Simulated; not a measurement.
## Ionisation potential and electron affinity of MoS2/WS2 (heterobilayer)

How far do hybrids and GW move each band edge of MoS2/WS2 (heterobilayer) on an absolute scale?

Calculated with an electronic-structure code; density functionals and G0W0, plane waves, PAW, Coulomb interaction cut off across the vacuum.

**1. Starting point**

The cell holds 6 atoms: 1 Mo, 4 S and 1 W. Cell: a = 3.116 Å, b = 3.116 Å, c = 41.200 Å, α = 90.0°, β = 90.0°, γ = 120.0°. Regions: layer 1 (MoS2), 3 atoms (1 Mo and 2 S); layer 2 (WS2), 3 atoms (1 W and 2 S). Vacuum lies along c.

The structure was relaxed with PBEsol-D3(BJ). The runs that relaxed it are not among those shown. Spin-orbit coupling is left out unless a step names it. The default PAW set here is soft_2. Its files were made with PBE. The Coulomb interaction is cut off across the vacuum.

**2. PBEsol, 9×9×1 mesh**

Levels along a band path, at the cheap level, show where the edges lie and whether the meshes to come will hold them.

This step: DFT, PBEsol, plane waves, PAW.

Contents of input.yaml:

```yaml
crystal:
  lattice:
    - [3.1162077438, 0.0, 0.0]
    - [-1.5581038719, 2.6987150696, 0.0]
    - [0.0, 0.0, 41.2]
  atoms:
    - { symbol: Mo, position: [0.3333333333, 0.6666666667, 0.428487749] }
    - { symbol: S, position: [0.6666666667, 0.3333333333, 0.4664047126] }
    - { symbol: S, position: [0.6666666667, 0.3333333333, 0.3905527484] }
    - { symbol: W, position: [0.6666666667, 0.3333333333, 0.5712390979] }
    - { symbol: S, position: [0.3333333333, 0.6666666667, 0.6094472516] }
    - { symbol: S, position: [0.3333333333, 0.6666666667, 0.5330444421] }
  periodic: [true, true, false]
kpoints:
  mp_grid: { grid: [9, 9, 1] }
  band_path:
    path:
      - [0, 0, 0]
      - [0.5, 0, 0]
      - [0.3333333333333, 0.3333333333333, 0]
      - [0, 0, 0]
    npoints: 10
hamiltonian:
  xc: pbesol
scf:
  occupations: { method: fermi_dirac, width: 0.02 }
  n_extra_bands: 6
output:
  eigenvalues: true
  write_density: true
  write_potential: true
  elf: true
  volumetric_format: npy
```

Command:

```sh
> dft run input.yaml --threads 3 --pin off --max-ram 92160MiB --backend cuda --events-out ev --progress --plain --runs-dir out --devices 1 --max-vram 13GiB  # rebuilt from the run's record
```

Numbers of over 12 decimals in the logs are rounded to 6 here.

What it wrote:

```text
scf.n_extra_bands = 6 over 26 filled bands (N_el = 52.0): the run solves 32 bands
GPUs: using 1 of 1 available (devices: 1).
Engine: dft, x86_64-unknown-linux-gnu
Pseudopotentials: kind: paw
Pseudopotential: Mo, paw, valence charge 14, recommended cutoff 420 eV (normal), Mo.paw
Pseudopotential: S, paw, valence charge 6, recommended cutoff 420 eV (normal), S.paw
Pseudopotential: W, paw, valence charge 14, recommended cutoff 420 eV (normal), W.paw
Functional definition: PBEsol
  exchange = pbesol_x
  correlation = pbesol_c
device memory: the entry about to start is reckoned to put 3.0 GiB on a device that reports 42.1 GiB free (of which the cap on the GPU budget leaves the run 13.0 GiB)
GPU FFT provider: cuFFT
GPU libraries: cuBLAS 13.8.2, cuFFT 12.4.0, cuSOLVER 12.3.4
Crystal: 6 atoms, lattice volume = 346.482 Å³
Basis set: ecut = 420 eV, 6725 PW (Γ)
Bands: 32, of which v1, the nominal top of the filled ones, is band 26 counted from 1 (25 counted from 0)
Symmetry: 6 space group operations
Space group: P3m1 (ITA 156), of the structure as read, at distance tolerance 7.0e-5 Å
k-points: 12 of 81 (time reversal used)
Non-local potential: Mo, projectors of the file, l = 0: 3, l = 1: 2, l = 2: 2, l = 3: 1
Non-local potential: S, projectors of the file, l = 0: 2, l = 1: 2, l = 2: 2
Non-local potential: W, projectors of the file, l = 0: 3, l = 1: 2, l = 2: 2, l = 3: 1
PAW form: soft (Blöchl's): semilocal exchange-correlation on the pseudo side does not see the compensation charge
PAW frozen core: Mo, regenerated for the run's functional, and the local potential with it (the file was generated under x = pbe(κ = 0.804, μ = 0.219515), c = pbe(β = 0.066725))
PAW frozen core: S, regenerated for the run's functional, and the local potential with it (the file was generated under x = pbe(κ = 0.804, μ = 0.219515), c = pbe(β = 0.066725))
PAW frozen core: W, regenerated for the run's functional, and the local potential with it (the file was generated under x = pbe(κ = 0.804, μ = 0.219515), c = pbe(β = 0.066725))
PAW one-centre angular grid: Mo, 590 points (default); XC on 64 Gauss nodes
PAW one-centre angular grid: S, 110 points (default); XC on 64 Gauss nodes
PAW one-centre angular grid: W, 590 points (default); XC on 64 Gauss nodes
Initial density: superposition of atomic densities (neutral atoms: chi_scale 0, normalization atom), corrected by the library's trained network
Initial wavefunctions: pseudopotential atomic-orbital guess
GPU buffer pool allocated for 165888 grid points (all kernels)
GPU transforms: local potential and band sums: pruned to the plane-wave sphere, on 24×24×288
Functional: x = pbesol(κ = 0.804, μ = 0.123457), c = pbesol(β = 0.046)
SCF iter   1: F=—  HF=-18699.179185 eV  |F-HF|=—  |Δ(HF+E_count)|=         —  Δρ=4.48e-3  dr2=1.42e-1  ethr=1.77e-3  ⟨swp⟩=16.7  Hψ=3226  notcnv=0
preconditioner: auto → Resta (q_TF=auto, 1.989 Å⁻¹)  ε∞=3.1  [insulator: Δε(μ)=1.159 eV  Ē_g=8.224 eV  σ=0.020 eV  W_gap=1.00  n_scr=26 (ndim 8)  ℏωp=12.0 eV  f_vac=0.692  D(μ)=0.00/eV (n_scr^D=0)  ε∞_Penn≈3.1  vacuum switching on, ρ_ref=4.9e-3 e/Å³]
SCF iter   2: F=—  HF=-18699.178178 eV  |F-HF|=—  |Δ(HF+E_count)|=   1.01e-3  Δρ=2.67e-3  dr2=8.09e-2  ethr=2.72e-4  ⟨swp⟩=4.8  Hψ=1033  notcnv=0  defer=24
SCF iter   3: F=—  HF=-18699.170114 eV  |F-HF|=—  |Δ(HF+E_count)|=   8.06e-3  Δρ=1.44e-3  dr2=4.42e-3  ethr=1.56e-4  ⟨swp⟩=3.8  Hψ=639  notcnv=0  defer=24
SCF iter   4: F=—  HF=-18699.172637 eV  |F-HF|=—  |Δ(HF+E_count)|=   2.52e-3  Δρ=7.28e-4  dr2=3.14e-3  ethr=8.49e-6  ⟨swp⟩=3.8  Hψ=911  notcnv=0  defer=24
SCF iter   5: F=—  HF=-18699.172854 eV  |F-HF|=—  |Δ(HF+E_count)|=   2.17e-4  Δρ=1.92e-4  dr2=3.40e-4  ethr=6.04e-6  ⟨swp⟩=2.5  Hψ=690  notcnv=0  defer=24
SCF iter   6: F=—  HF=-18699.172907 eV  |F-HF|=—  |Δ(HF+E_count)|=   5.26e-5  Δρ=9.36e-5  dr2=1.27e-4  ethr=6.53e-7  ⟨swp⟩=3.0  Hψ=709  notcnv=0  defer=24
SCF iter   7: F=—  HF=-18699.172878 eV  |F-HF|=—  |Δ(HF+E_count)|=   2.90e-5  Δρ=4.47e-5  dr2=2.36e-5  ethr=2.45e-7  ⟨swp⟩=2.8  Hψ=642  notcnv=0  defer=24
SCF iter   8: F=—  HF=-18699.173140 eV  |F-HF|=—  |Δ(HF+E_count)|=   2.63e-4  Δρ=2.28e-5  dr2=3.87e-6  ethr=4.55e-8  ⟨swp⟩=2.8  Hψ=679  notcnv=0  defer=24
SCF iter   9: F=—  HF=-18699.173140 eV  |F-HF|=—  |Δ(HF+E_count)|=   3.55e-8  Δρ=1.10e-5  dr2=7.96e-7  ethr=7.45e-9  ⟨swp⟩=3.4  Hψ=762  notcnv=0  defer=24
SCF iter  10: F=-18699.173140 eV  HF=-18699.173140 eV  |F-HF|=1.86e-8  |Δ(HF+E_count)|=   1.73e-7  Δρ=3.81e-6  dr2=8.95e-8  ethr=1.92e-10  ⟨swp⟩=12.1  Hψ=1991  notcnv=0
SCF 1 converged in 10 iterations: F = -18699.173140 eV  dr2 = 8.95e-8
[...]
device memory: the entry about to start is reckoned to put 3.9 GiB on a device that reports 42.0 GiB free (of which the cap on the GPU budget leaves the run 13.0 GiB)
NSCF: frozen V_eff on 31 k-points
WARN: The output density's exchange-correlation potential varies sharply where the density is thin. Do not read a vacuum level from v_tot or v_xc, or from such a field of the output density. On a cell that repeats whose density bears no net charge and no dipole along the vacuum's axis use v_es (v_loc + v_h of the components); under efield.dipole_correction with no amplitude use v_es + v_field, which holds any externa [...]
SCF converged after 10 iterations
Free energy (F): -18699.173140 eV
Harris-Foulkes:  -18699.173140 eV  (|F-HF|=1.86e-8)
Internal energy: -18699.173140 eV  (E = F + TS)
E sigma→0 (E₀):  -18699.173140 eV
Fermi energy:    -4.681164 eV
--- Per-component energies (eV) ---
  E_band       = -1200.540181
  E_kinetic    = 1326.842516
  E_local      = -196623.597868  (includes V_loc(G=0)·N_el)
  E_nonlocal   = 261.962543
  E_hartree    = 97474.066022
  E_xc         = -835.854768
  E_vxc        = -821.483596  (∫ρ·V_xc dr)
  E_paw        = -13916.623576  (= ΣΔE_a)
  E_vpaw       = -292.360593  (= ΣTr[D̂ρ^β])
  E_aug_tail   = -0.000034  (compensation charges beyond the density's cutoff)
  E_ewald      = 93613.353135
  E_core_change = 0.678889  (= ΣΔE_core)
  E_smearing   = -0.000000  (= −TS)
  E_closure    = 0.000000  (closes the sum)
  Σ components = -18699.173140   (vs F -18699.173140, Δ=0.00e0)
--- Band table (eV; the first three rows and the last of 12) ---
  k-point 0: bands = [... 22 lower, -7.2443, -7.2443, -6.2371, -5.2408, -2.9901, -2.9901, -2.7691, -2.7691, ... 2 higher]
  k-point 1: bands = [... 22 lower, -7.2089, -6.8013, -6.2593, -5.5930, -3.1965, -3.1491, -2.9896, -2.9443, ... 2 higher]
  k-point 2: bands = [... 22 lower, -7.4696, -7.0095, -6.6028, -6.4983, -3.7652, -3.3781, -3.2908, -3.0062, ... 2 higher]
  k-point 11: bands = [... 22 lower, -8.0960, -8.0924, -5.9686, -5.7265, -4.0228, -3.6676, -3.2119, -2.2905, ... 2 higher]
```

It took 13 s on 1 × NVIDIA H100 80GB HBM3 (shared by 6 runs) with 3 threads of AMD EPYC 7R13 (Zen 3), shared host; peak memory 1 GiB.

The column dr2 measures how far the density is from self-consistency, as an energy; F and HF (Harris–Foulkes) agree once it is small.

Numbers from this step:

* filled bands: 26
* gap: 1.079 eV
* valence top at: Γ
* conduction bottom at: k = (0.167, 0.167, 0.000)
* least direct gap: 1.704 eV
* cell height: 41.2 Å
* thickness between outer atoms: 9.018 Å
* ionisation potential (top face): 5.215 eV
* electron affinity (top face): 4.135 eV

The gap is indirect, with the least direct gap 0.62 eV higher.

Planar mean of the electrostatic potential energy against height above the sheet's middle:

| height above the sheet's middle (Å) | planar mean of the electrostatic potential energy (eV) |
| --- | --- |
| -11.0 | 0.0259 |
| -10.5 | 0.0259 |
| -10.0 | 0.0260 |
| -9.5 | 0.0259 |
| -9.0 | 0.0258 |
| -8.5 | 0.0257 |
| -8.0 | 0.0249 |
| -7.5 | 0.0211 |
| -7.0 | 0.00437 |
| -6.5 | -0.0749 |
| -6.0 | -0.451 |
| -5.5 | -2.37 |
| -5.0 | -9.91 |
| -4.5 | -14.1 |
| -4.0 | -12.9 |
| -3.5 | -16.8 |
| -3.0 | -25.0 |
| -2.5 | -19.2 |
| -2.0 | -12.4 |
| -1.5 | -14.2 |
| -1.0 | -11.6 |
| -0.5 | -3.51 |
| 0.0 | -1.32 |
| 0.5 | -3.78 |
| 1.0 | -11.9 |
| 1.5 | -14.2 |
| 2.0 | -12.6 |
| 2.5 | -19.2 |
| 3.0 | -23.9 |
| 3.5 | -16.7 |
| 4.0 | -13.1 |
| 4.5 | -14.1 |
| 5.0 | -9.94 |
| 5.5 | -2.41 |
| 6.0 | -0.499 |
| 6.5 | -0.126 |
| 7.0 | -0.0474 |
| 7.5 | -0.0308 |
| 8.0 | -0.0269 |
| 8.5 | -0.0262 |
| 9.0 | -0.0261 |
| 9.5 | -0.0259 |
| 10.0 | -0.0259 |
| 10.5 | -0.0260 |
| 11.0 | -0.0260 |

**3. HSE06, 9×9×1 mesh**

The screened hybrid is the usual rung above semilocal functionals: a quarter of exact exchange, cut off beyond a few ångström.

This step: DFT, HSE06, plane waves, PAW.

input.yaml, as its differences from that of step 2:

```diff
@@ -17,11 +17,11 @@
     path:
-      - [0, 0, 0]
-      - [0.5, 0, 0]
-      - [0.3333333333333, 0.3333333333333, 0]
-      - [0, 0, 0]
-    npoints: 10
+      - [0.0, 0.0, 0.0]
+      - [0.5, 0.0, 0.0]
+      - [0.3333333333, 0.3333333333, 0.0]
+      - [0.1666666667, 0.1666666667, 0.0]
+    npoints: 1
 hamiltonian:
-  xc: pbesol
+  xc: hse06
 scf:
-  occupations: { method: fermi_dirac, width: 0.02 }
+  occupations: { method: fixed }
   n_extra_bands: 6
@@ -29,5 +29 @@
   eigenvalues: true
-  write_density: true
-  write_potential: true
-  elf: true
-  volumetric_format: npy
```

What it wrote:

```text
[...]
GPUs: using 1 of 1 available (devices: 1).
[...]
davidson cushion auto → on  (no smearing: the cushion is to keep the highest requested band from converging to the state above it; pin scf.eigensolver.cushion to override)
[...]
GPU FFT provider: cuFFT
GPU libraries: cuBLAS 13.8.2, cuFFT 12.4.0, cuSOLVER 12.3.4
Crystal: 6 atoms, lattice volume = 346.482 Å³
Basis set: ecut = 420 eV, 6725 PW (Γ)
Bands: 32, of which v1, the nominal top of the filled ones, is band 26 counted from 1 (25 counted from 0)
[... 1 set-up line left out ...]
[...]
k-points: 12 of 81 (time reversal used)
[...]
GPU buffer pool allocated for 165888 grid points (all kernels)
[...]
SCF iter   1: F=—  HF=-18953.991184 eV  |F-HF|=—  |Δ(HF+E_count)|=         —  Δρ=3.40e-3  dr2=6.40e-2  ethr=1.77e-3  ⟨swp⟩=7.9  Hψ=2031  notcnv=0
[...]
NSCF: frozen V_eff on 4 k-points
hybrid SCF converged: 2 outer / 15 inner (+7 warm-up), last move |dexx| = 1.56e-6 eV, tail = 3.88e-8 eV
Stability not checked: this state was not tested for a lower state beside it, because the functional holds exact exchange (a hybrid, or Hartree-Fock), whose exchange loop this test does not read (fock_operator; see scf.lower_state_search)
Free energy (F): -18959.159573 eV
Frozen-core exchange: fock
[...]
Internal energy: -18959.159573 eV  (E = F + TS)
E sigma→0 (E₀):  -18959.159573 eV
Fermi energy:    -5.621198 eV
[...]
--- Band table (eV; the first three rows and the last of 12) ---
  k-point 0: bands = [... 22 lower, -7.8223, -7.8223, -6.6805, -5.6212, -2.6483, -2.6483, -2.4438, -2.4438, ... 2 higher]
  k-point 1: bands = [... 22 lower, -7.8324, -7.4273, -6.7221, -6.0060, -2.8894, -2.8115, -2.6978, -2.6304, ... 2 higher]
  k-point 2: bands = [... 22 lower, -8.1641, -7.6775, -7.1173, -6.9832, -3.5127, -3.1238, -2.9933, -2.7099, ... 2 higher]
  k-point 11: bands = [... 22 lower, -8.9078, -8.8975, -6.3493, -6.0774, -3.9161, -3.4901, -2.8043, -1.8117, ... 2 higher]
  the weakly bound empty levels are not read free of the cell's end (exact_exchange)
```

It took 54 s on 1 × NVIDIA H100 80GB HBM3 (shared by 6 runs) with 3 threads; peak memory 1.9 GiB; 71 s of CPU time.

Numbers from this step:

| Quantity | Value |
| --- | --- |
| gap | 1.679 eV |
| valence top at | Γ |
| conduction bottom at | k = (0.167, 0.167, 0.000) |
| least direct gap | 2.161 eV |
| cell height | 41.2 Å |
| thickness between outer atoms | 9.018 Å |
| ionisation potential (top face) | 5.600 eV |
| electron affinity (top face) | 3.921 eV |
| exact-exchange fraction | 0.25 |

The gap stands +0.60 eV against PBEsol.

**4. G0W0@PBEsol, 304 bands, 9×9×1 mesh**

G0W0 replaces the xc potential by the self-energy, built once from these orbitals. Only a window of levels is corrected, while the sums run over the empty bands that the input names.

This step: G0W0 on PBEsol, plane waves, PAW.

input.yaml, as its differences from that of step 3:

```diff
@@ -15,15 +15,11 @@
   mp_grid: { grid: [9, 9, 1] }
-  band_path:
-    path:
-      - [0.0, 0.0, 0.0]
-      - [0.5, 0.0, 0.0]
-      - [0.3333333333, 0.3333333333, 0.0]
-      - [0.1666666667, 0.1666666667, 0.0]
-    npoints: 1
 hamiltonian:
-  xc: hse06
+  xc: pbesol
 scf:
   occupations: { method: fixed }
-  n_extra_bands: 6
-output:
-  eigenvalues: true
+gw:
+  n_empty_bands: 278
+  ecut_chi: 50
+  qp_bands: [v2, c2]
+  qp_kpoints: band_edges
+  screening: { model: contour_deformation }
```

What it wrote:

```text
GPUs: using 1 of 1 available (devices: 1).
[...]
GPU FFT provider: cuFFT
GPU libraries: cuBLAS 13.8.2, cuFFT 12.4.0, cuSOLVER 12.3.4
Crystal: 6 atoms, lattice volume = 346.482 Å³
Basis set: ecut = 420 eV, 6725 PW (Γ)
Bands: 32, of which v1, the nominal top of the filled ones, is band 26 counted from 1 (25 counted from 0)
[... 1 set-up line left out ...]
[...]
k-points: 12 of 81 (time reversal used)
[...]
1    28     -3.1490   -13.8523    -3.7739   -18.5353  0.7430    -2.2176    -2.2398  root
[...]
11    25     -5.9685   -19.0154     0.7483   -18.6087  0.7438    -5.6285    -5.6269  root
    11    26     -5.7265   -18.9324     0.7443   -18.4207  0.7554    -5.4946    -5.4939  root
    11    27     -4.0227   -16.1725    -3.4739   -20.6762  0.7396    -2.9684    -2.9929  root
    11    28     -3.6676   -15.8619    -3.3797   -20.1497  0.7587    -2.7433    -2.7595  root
[key lines of the parts left out:]
SCF converged after 10 iterations
Free energy (F): -18699.173140 eV
Fermi energy:    -5.240719 eV
```

Wall time 52 s (1 × NVIDIA H100 80GB HBM3 (shared by 6 runs) with 3 threads); peak memory 1.8 GiB.

This step gave:

| Quantity | Value |
| --- | --- |
| bands summed | 304 |
| plane waves in the screening matrix | 269 |
| G0W0 gap on the mesh | 1.757 eV |
| k of the valence top | 0, 0, 0 |
| k of the conduction bottom | 0.1111, 0.2222, 0 |
| starting gap on the mesh | 1.169 eV |
| least direct G0W0 gap on the computed points | 2.501 eV |

The gap on the mesh goes from 1.17 eV to 1.76 eV, a correction of +0.59 eV. Between the two edge states, bare exchange in place of the xc potential would open the gap by 4.99 eV, and correlation takes back 4.41 eV. The start differs from the 1.08 eV found before because this mesh misses an edge.

**5. G0W0@PBEsol, 697 bands, 9×9×1 mesh**

Bands and screening cutoff are moved together, since each hides the error of the other.

input.yaml, as its differences from that of step 4:

```diff
@@ -19,5 +19,6 @@
   occupations: { method: fixed }
+  convergence: { dr2_threshold: 1.0e-10 }
 gw:
-  n_empty_bands: 278
-  ecut_chi: 50
+  n_empty_bands: 671
+  ecut_chi: 90.0
   qp_bands: [v2, c2]
```

What it wrote:

```text
GPUs: using 1 of 1 available (devices: 1).
[...]
GPU FFT provider: cuFFT
GPU libraries: cuBLAS 13.8.2, cuFFT 12.4.0, cuSOLVER 12.3.4
Crystal: 6 atoms, lattice volume = 346.482 Å³
Basis set: ecut = 420 eV, 6725 PW (Γ)
Bands: 32, of which v1, the nominal top of the filled ones, is band 26 counted from 1 (25 counted from 0)
[... 1 set-up line left out ...]
[...]
k-points: 12 of 81 (time reversal used)
[...]
2    28     -3.3773   -14.3878    -3.9456   -18.9422  0.7295    -2.7594    -2.7686  root
[...]
11    25     -5.9679   -19.0153     0.4633   -18.6086  0.7381    -5.9113    -5.9113  root
    11    26     -5.7259   -18.9325     0.4492   -18.4207  0.7498    -5.7885    -5.7884  root
    11    27     -4.0221   -16.1724    -3.7836   -20.6762  0.7325    -3.2913    -3.3019  root
    11    28     -3.6671   -15.8619    -3.6991   -20.1497  0.7521    -3.0721    -3.0783  root
[key lines of the parts left out:]
SCF converged after 15 iterations
Free energy (F): -18699.173140 eV
Fermi energy:    -5.240111 eV
```

It took 3.4 min on 1 × NVIDIA H100 80GB HBM3 (shared by 6 runs) with 3 threads; peak memory 3.2 GiB.

Numbers from this step:

| Quantity | Value |
| --- | --- |
| bands summed | 697 |
| plane waves in the screening matrix | 717 |
| G0W0 gap on the mesh | 1.817 eV |
| k of the valence top | 0, 0, 0 |
| k of the conduction bottom | 0.1111, 0.2222, 0 |
| starting gap on the mesh | 1.169 eV |
| least direct G0W0 gap on the computed points | 2.486 eV |

Against the run with 9×9×1 mesh, 278 empty bands, screening to 50 eV, the gap moves by +0.06 eV.

**6. Edges on one scale**

Energies in eV below the vacuum level of the top face. Times are wall times on 1 × NVIDIA H100 80GB HBM3 (shared by 6 runs) with 3 threads of AMD EPYC 7R13 (Zen 3), shared host, good to a factor of about two.

| level | mesh | ionisation potential | electron affinity | difference | time |
| --- | --- | --- | --- | --- | --- |
| PBEsol | 9×9×1 | 5.21 | 4.14 | 1.08 | 13 s |
| HSE06 | 9×9×1 | 5.60 | 3.92 | 1.68 | 54 s |
| G0W0@PBEsol, 304 bands | 9×9×1 | 4.97 | 3.21 | 1.76 | 52 s |
| G0W0@PBEsol, 697 bands | 9×9×1 | 5.30 | 3.48 | 1.82 | 3.4 min |

**7. Outcome**

| Item | Value |
| --- | --- |
| PBEsol | IP 5.21 eV, EA 4.14 eV |
| HSE06 | IP 5.60 eV, EA 3.92 eV |
| G0W0@PBEsol, 697 bands (short of the band limit) | IP 5.30 eV, EA 3.48 eV |
| estimated G0W0 limit | IP 5.55 eV, EA 3.69 eV |
| known limits | not at the basis limit; coarse mesh for a sheet; no spin-orbit coupling |

What this shows: From 304 to 697 bands the ionisation potential grows by +0.33 eV while the gap changes by +0.06 eV. A line in one over the bands estimates limits of 5.55 eV and 3.69 eV. The sheet has a dipole: the vacuum levels of its two faces differ (by 0.05 eV in one of the runs), so the bottom face's values shift. The 9×9×1 mesh misses a band edge: over a band path and the mesh of a run apart the PBEsol gap is 1.08 eV, so the G0W0 gap over the zone may lie about 0.09 eV below its value on the mesh. Absolute G0W0 levels, the valence edge above all, usually converge more slowly with bands than the gap, and all values hold for this one mesh. The mesh in the plane is coarse for a sheet; gap and any exciton binding can still move on denser ones. The many-body steps are scalar-relativistic: spin-orbit coupling is not in them.

[Paths, hosts, dates, memory and timing lines, banners, echoed tables and standing remarks are left out of the program output.]

[Logs are printed without paths, hosts, clocks, repeated set-up lines and the standing remarks that a program may print on its own settings, such as how far it seeks lower states.]

[Runs of the session that timed out or met a known fault of the program may be left out.]

[Cells called generated may have been cut or substituted from an entry of the Crystallography Open Database or the Materials Project.]

[Hosts, paths, dates, database ids (printed as entryN), source tags and the programs' standing remarks are cut or masked in the printed files.]
